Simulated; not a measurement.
# Simulated STM of Fe(110)-(2x1)-P, hollow site, part 3 of 3

Aim: Tersoff-Hamann images and vacuum spectra of Fe(110)-(2x1)-P, hollow site.

Plane-wave DFT, PBE-D3(BJ), built-in PAW (the session's first sound run).

So far. Step 2 (Relaxation): The work function of the upper face is 5.10 eV. Step 3 (Band densities for the images): Over the biases and setpoints the corrugation runs from 0.37 to 0.96 Å.

## 4. Varying the input

Level of this step: plane-wave DFT, PBE-D3(BJ), built-in PAW; Tersoff-Hamann images.

A run with a changed input: it repeats the earlier run that gave the images with kpoints.mp_grid.grid from [14, 26, 1] to [3, 6, 1]; its output block differs too.

input.yaml reads:

```yaml
crystal:
  lattice:
    - [4.9709858177, 0.0, 0.0]
    - [0.8284976363, 2.3433451873, 0.0]
    - [0.0, 0.0, 25.0972221682]
  atoms:
    - { symbol: Fe, position: [0.0, 0.0, 0.3386829006], spin: 2.5 }
    - { symbol: Fe, position: [0.5, 0.0, 0.3386829006], spin: 2.5 }
    - { symbol: Fe, position: [0.25, 0.5, 0.4195442982], spin: 2.5 }
    - { symbol: Fe, position: [0.75, 0.5, 0.4195442982], spin: 2.5 }
    - { symbol: Fe, position: [-0.0003195338, -0.0005895834, 0.497983593], spin: 2.5 }
    - { symbol: Fe, position: [0.4997042571, -0.0006963437, 0.4991843697], spin: 2.5 }
    - { symbol: Fe, position: [0.2375675987, 0.5295714584, 0.5767540746], spin: 2.5 }
    - { symbol: Fe, position: [0.7614074328, 0.4675962685, 0.576796805], spin: 2.5 }
    - { symbol: P, position: [0.4984642055, 0.997096815, 0.6420158782] }
magnetization:
  spin_polarized: true
kpoints:
  mp_grid: { grid: [3, 6, 1] }
hamiltonian:
  xc: pbe
  dispersion: d3bj
scf:
  occupations: { method: fermi_dirac, width: 0.05 }
  convergence: { dr2_threshold: 1.0e-09 }
  n_extra_bands: 20
efield:
  axis: 3
  dipole_correction: true
  ramp_position: 0.97
  ramp_width: 0.06
output:
  band_densities: [{ e_range: [-0.7, 0] }, { e_range: [0, 0.7] }]
  write_potential: true
  write_density: true
  volumetric_format: npy
```

The run is started by

```console
dft run input.yaml --threads 4 --pin off --max-ram 6144MiB --backend cpu --events-out ev --progress --plain --runs-dir out
```

Numbers of over 12 decimals in the logs are rounded to 6 here.

What it wrote:

```text
[...]
Crystal: 9 atoms, lattice volume = 292.351 Å³
Basis set: ecut = 420 eV, 5709 PW (Γ)
Bands: 87, of which v1, the nominal top of the filled ones, is band 67 counted from 1 (66 counted from 0)
Symmetry: 1 space group operations
k-points: 10 of 18 (time reversal used)
[...]
Starting moments: Σ|m| = 20 μB on 8 of 9 sites
[...]
SCF iter   1: F=—  HF=-36598.037220 eV  |F-HF|=—  |Δ(HF+E_count)|=         —  Δρ=3.98e-2 (↑2.49e-2 ↓3.98e-2)  dr2=1.86e1  dr2_m=1.29e0  M=18.805 μB ∫|m|=19.181 μB  β_m=1.00  ethr=3.10e-3  p=-0.000 e·Å  D=-1.81e-6 V/Å  ΔV_dip=0.00 eV  dr2_dipole=2.18e-1  V_vac-E_F(+/−)=7.45/7.45 eV  ⟨swp⟩=10.2  Hψ=9086  notcnv=0  defer=10
[...]
SCF iter  16: F=-36599.951018 eV  HF=-36599.951018 eV  |F-HF|=6.77e-10  |Δ(HF+E_count)|=   1.60e-9  Δρ=2.67e-7 (↑2.24e-7 ↓2.67e-7)  dr2=4.94e-10  dr2_m=6.35e-11  M=18.941 μB ∫|m|=20.059 μB  ethr=1.00e-12  p=-0.021 e·Å  D=-1.30e-2 V/Å  ΔV_dip=0.33 eV  dr2_dipole=3.19e-11  V_vac-E_F(+/−)=5.10/4.77 eV  ⟨swp⟩=11.3  Hψ=7733  notcnv=0
SCF 1 converged in 16 iterations: F = -36599.951018 eV  dr2 = 4.94e-10
[...]
SCF converged after 16 iterations
Magnetization: 18.9413 μB (75.9707 up, 57.0293 down)
Absolute magnetization: 20.0603 μB (∫|ρ↑−ρ↓|, with the PAW one-centre terms)
[...]
Per-site moments (μB) at R_I (Å): [(2.634654, 1.025266), (2.651740, 1.025266), (2.421181, 1.004914), (2.420765, 1.004880), (2.346813, 0.989113), (2.420459, 1.014933), (2.102060, 0.919786), (2.108462, 0.919873), (-0.057810, 0.919786)]
Free energy (F): -36599.951018 eV
[...]
Internal energy: -36599.903218 eV  (E = F + TS)
E sigma→0 (E₀):  -36599.927118 eV
Entropy (-TS):   -0.047800 eV (-5.311 meV/atom)
Fermi energy:    3.215384 eV
Dipole field:    D = -0.013024 V/Å  (p = -0.021042 e·Å, saw-weighted, corrected)
Work function:   Φ+ = 5.0958 eV   Φ− = 4.7690 eV
[...]
--- Band table (eV; the first three rows and the last of 20) ---
  k-point 0 ↑: bands = [... 63 lower, 2.0216, 2.0488, 2.0708, 2.0938, 2.1049, 2.1268, 2.1271, 2.2375, ... 16 higher]
  k-point 1 ↑: bands = [... 63 lower, 1.9151, 1.9269, 1.9806, 2.0330, 2.0667, 2.0943, 2.1671, 2.2231, ... 16 higher]
  k-point 2 ↑: bands = [... 63 lower, 2.0955, 2.1450, 2.1952, 2.2467, 2.3049, 2.4340, 2.4621, 2.5454, ... 16 higher]
  k-point 9 ↓: bands = [... 63 lower, 4.2407, 4.3803, 4.5208, 4.6392, 4.7414, 4.7842, 4.8774, 4.9380, ... 16 higher]
--- Band densities, each state counted as filled ---
  window                                       electrons  max residual (eV)  cut levels
  e_range: [-0.7, 0]                 4.500000 + 4.444444             2.9e-6           0
  e_range: [0, 0.7]                  1.722222 + 2.944444             3.9e-4           0
```

Run time: 20 s. Hardware: 4 threads of AMD EPYC 9R14 (Zen 4), shared host; peak memory 1.2 GiB.

| quantity | this run | earlier run | difference |
| --- | --- | --- | --- |
| work function, upper face (eV) | 5.096 | 5.104 | -0.0081 |
| work function, lower face (eV) | 4.769 | 4.718 | 0.051 |
| dipole along the normal (e·Å) | -0.02104 | -0.02486 | 0.0038 |
| total moment (μB) | 18.94 | 19.14 | -0.20 |
| decay constant at -0.7 V (Å⁻¹) | 1.336 | 1.331 | 0.0051 |
| corrugation at -0.7 V, setpoint from 3 Å (Å) | 0.8071 | 0.8728 | -0.066 |
| corrugation at -0.7 V, setpoint from 3 Å, polarised tip (Å) | 0.7485 | 0.8354 | -0.087 |
| decay constant at +0.7 V (Å⁻¹) | 1.203 | 1.221 | -0.018 |
| corrugation at +0.7 V, setpoint from 3 Å (Å) | 1.109 | 0.8782 | 0.23 |

What moves beyond 0.01 in its unit (for the dipole 0.5 % and 5e-5 e·Å, for corrugations under 0.1 Å a tenth of their size): dipole along the normal (+0.00382 e·Å), corrugation at +0.7 V, setpoint from 3 Å (+0.231 Å), total moment (-0.202 μB), corrugation at -0.7 V, setpoint from 3 Å, polarised tip (-0.0869 Å) and corrugation at -0.7 V, setpoint from 3 Å (-0.0657 Å), among others.

The change shows in the results, which are not taken further.

## 5. The same run with other settings

Another changed input: it repeats the earlier run that gave the images with efield.dipole_correction from true to false and efield.amplitude to 0.05; its output block differs too.

input.yaml, as its differences from that of step 4:

```diff
@@ -18,3 +18,3 @@
 kpoints:
-  mp_grid: { grid: [3, 6, 1] }
+  mp_grid: { grid: [14, 26, 1] }
 hamiltonian:
@@ -28,5 +28,6 @@
   axis: 3
-  dipole_correction: true
+  dipole_correction: false
   ramp_position: 0.97
   ramp_width: 0.06
+  amplitude: 0.05
 output:
```

What it wrote:

```text
[...]
Crystal: 9 atoms, lattice volume = 292.351 Å³
Basis set: ecut = 420 eV, 5709 PW (Γ)
Bands: 87, of which v1, the nominal top of the filled ones, is band 67 counted from 1 (66 counted from 0)
Symmetry: 1 space group operations
k-points: 184 of 364 (time reversal used)
[...]
Starting moments: Σ|m| = 20 μB on 8 of 9 sites
[...]
SCF iter   1: F=—  HF=-36597.874225 eV  |F-HF|=—  |Δ(HF+E_count)|=         —  Δρ=3.83e-2 (↑2.60e-2 ↓3.83e-2)  dr2=2.14e1  dr2_m=1.19e0  M=18.593 μB ∫|m|=19.003 μB  β_m=0.30  ethr=3.10e-3  p=-0.000 e·Å  V_vac-E_F(+/−)=8.05/6.90 eV  ⟨swp⟩=10.2  Hψ=169363  notcnv=0  defer=215
[...]
SCF iter  17: F=-36599.857102 eV  HF=-36599.857102 eV  |F-HF|=5.82e-11  |Δ(HF+E_count)|=  1.46e-11  Δρ=1.28e-7 (↑1.28e-7 ↓1.27e-7)  dr2=2.66e-10  dr2_m=2.97e-12  M=19.140 μB ∫|m|=20.204 μB  ethr=1.00e-12  p=0.016 e·Å  V_vac-E_F(+/−)=5.49/4.37 eV  ⟨swp⟩=11.9  Hψ=131602  notcnv=0
SCF 1 converged in 17 iterations: F = -36599.857102 eV  dr2 = 2.66e-10
[...]
SCF converged after 17 iterations
the last check of whether an eigenvalue changes by more than its tolerance under the output density was not made (no_room)
Magnetization: 19.1399 μB (76.0700 up, 56.9300 down)
Absolute magnetization: 20.2061 μB (∫|ρ↑−ρ↓|, with the PAW one-centre terms)
[...]
Per-site moments (μB) at R_I (Å): [(2.657822, 1.025266), (2.682031, 1.025266), (2.434277, 1.004914), (2.434141, 1.004880), (2.356554, 0.989113), (2.428153, 1.014933), (2.122890, 0.919786), (2.128647, 0.919873), (-0.063316, 0.919786)]
Free energy (F): -36599.857102 eV
[...]
Internal energy: -36599.796244 eV  (E = F + TS)
E sigma→0 (E₀):  -36599.826673 eV
Entropy (-TS):   -0.060857 eV (-6.762 meV/atom)
Fermi energy:    3.212217 eV
Dipole field:    D = 0.009617 V/Å  (p = 0.015537 e·Å, saw-weighted)
Work function:   not extracted (applied field tilts the vacuum); planar V_es + V_field profile in the machine report
[...]
--- Band table (eV; the first three rows and the last of 368) ---
  k-point 0 ↑: bands = [... 63 lower, 1.9785, 2.0265, 2.0503, 2.0657, 2.0854, 2.1016, 2.1093, 2.2128, ... 16 higher]
  k-point 1 ↑: bands = [... 63 lower, 1.9876, 2.0105, 2.0382, 2.0641, 2.0903, 2.1173, 2.1425, 2.1799, ... 16 higher]
  k-point 2 ↑: bands = [... 63 lower, 1.9296, 1.9741, 2.0122, 2.0223, 2.0361, 2.1253, 2.1273, 2.1618, ... 16 higher]
  k-point 183 ↓: bands = [... 63 lower, 4.3186, 4.3993, 4.5966, 4.8265, 4.8590, 5.0483, 5.0729, 5.3255, ... 16 higher]
--- Band densities, each state counted as filled ---
  window                                       electrons  max residual (eV)  cut levels
  e_range: [-0.7, 0]                 4.447802 + 4.299451             4.3e-6           0
  e_range: [0, 0.7]                  1.469780 + 2.980769             3.8e-4           0
```

Wall time 5.5 min (4 threads); peak memory 5.4 GiB; 22 min of CPU time.

| quantity | this run | earlier run | difference |
| --- | --- | --- | --- |
| dipole along the normal (e·Å) | 0.01554 | -0.02486 | 0.040 |
| total moment (μB) | 19.14 | 19.14 | -0.0030 |
| decay constant at -0.7 V (Å⁻¹) | 1.353 | 1.331 | 0.022 |
| corrugation at -0.7 V, setpoint from 3 Å (Å) | 0.8686 | 0.8728 | -0.0042 |
| corrugation at -0.7 V, setpoint from 3 Å, polarised tip (Å) | 0.8314 | 0.8354 | -0.0040 |
| decay constant at +0.7 V (Å⁻¹) | 1.245 | 1.221 | 0.024 |
| corrugation at +0.7 V, setpoint from 3 Å (Å) | 0.8746 | 0.8782 | -0.0036 |

The applied field differs between the two, so the dipoles differ in any case.

With the dipole correction off, the periodic images add a field of their own to the typed one.

Besides the dipole, what moves beyond 0.01 in its unit (for the dipole 0.5 % and 5e-5 e·Å, for corrugations under 0.1 Å a tenth of their size): decay constant at +0.7 V (+0.0237 Å⁻¹) and decay constant at -0.7 V (+0.0223 Å⁻¹).

These numbers are not those of the isolated slab.

## 6. Summary of results

```yaml
work_function: 5.10 eV
filled_states_sample_bias_minus_0p2_v_setpoint_the_mean_density_at_3_a: corrugation 0.89 Å, highest over P
filled_states_sample_bias_minus_0p2_v_setpoint_the_mean_density_at_4p5_a: corrugation 0.43 Å, highest over P
filled_states_sample_bias_minus_0p7_v_setpoint_the_mean_density_at_3_a: corrugation 0.87 Å, highest over P
filled_states_sample_bias_minus_0p7_v_setpoint_the_mean_density_at_4p5_a: corrugation 0.42 Å, highest over P
filled_states_sample_bias_minus_1p5_v_setpoint_the_mean_density_at_3_a: corrugation 0.96 Å, highest over P
filled_states_sample_bias_minus_1p5_v_setpoint_the_mean_density_at_4p5_a: corrugation 0.44 Å, highest over P
empty_states_sample_bias_plus_0p2_v_setpoint_the_mean_density_at_3_a: corrugation 0.88 Å, highest over P
empty_states_sample_bias_plus_0p2_v_setpoint_the_mean_density_at_4p5_a: corrugation 0.37 Å, highest over P
empty_states_sample_bias_plus_0p7_v_setpoint_the_mean_density_at_3_a: corrugation 0.88 Å, highest over P
empty_states_sample_bias_plus_0p7_v_setpoint_the_mean_density_at_4p5_a: corrugation 0.40 Å, highest over P
empty_states_sample_bias_plus_1p5_v_setpoint_the_mean_density_at_3_a: corrugation 0.84 Å, highest over P
empty_states_sample_bias_plus_1p5_v_setpoint_the_mean_density_at_4p5_a: corrugation 0.39 Å, highest over P
```

The bright spots lie over P in the filled states and over P in the empty states, with corrugations from 0.37 to 0.96 Å. Between 3 and 5 Å the density falls as exp(−2κz) with κ from 1.18 to 1.37 Å⁻¹, so the current drops by a factor of 11 to 16 per ångström. A spin-polarised tip changes the corrugation; over all biases run the largest change is from 0.88 to 0.76 Å. The Tersoff-Hamann model takes an s-wave tip and leaves out forces between tip and sample. The in-plane cell was held at the value typed in, not relaxed. The magnetic order is the one reached from the typed start; other orders were not compared.

[Logs are printed without paths, hosts, clocks, repeated set-up lines and the standing remarks that a program may print on its own settings, such as how far it seeks lower states.]

[Hosts, paths, dates, database ids (printed as entryN), source tags and the programs' standing remarks are cut or masked in the printed files.]
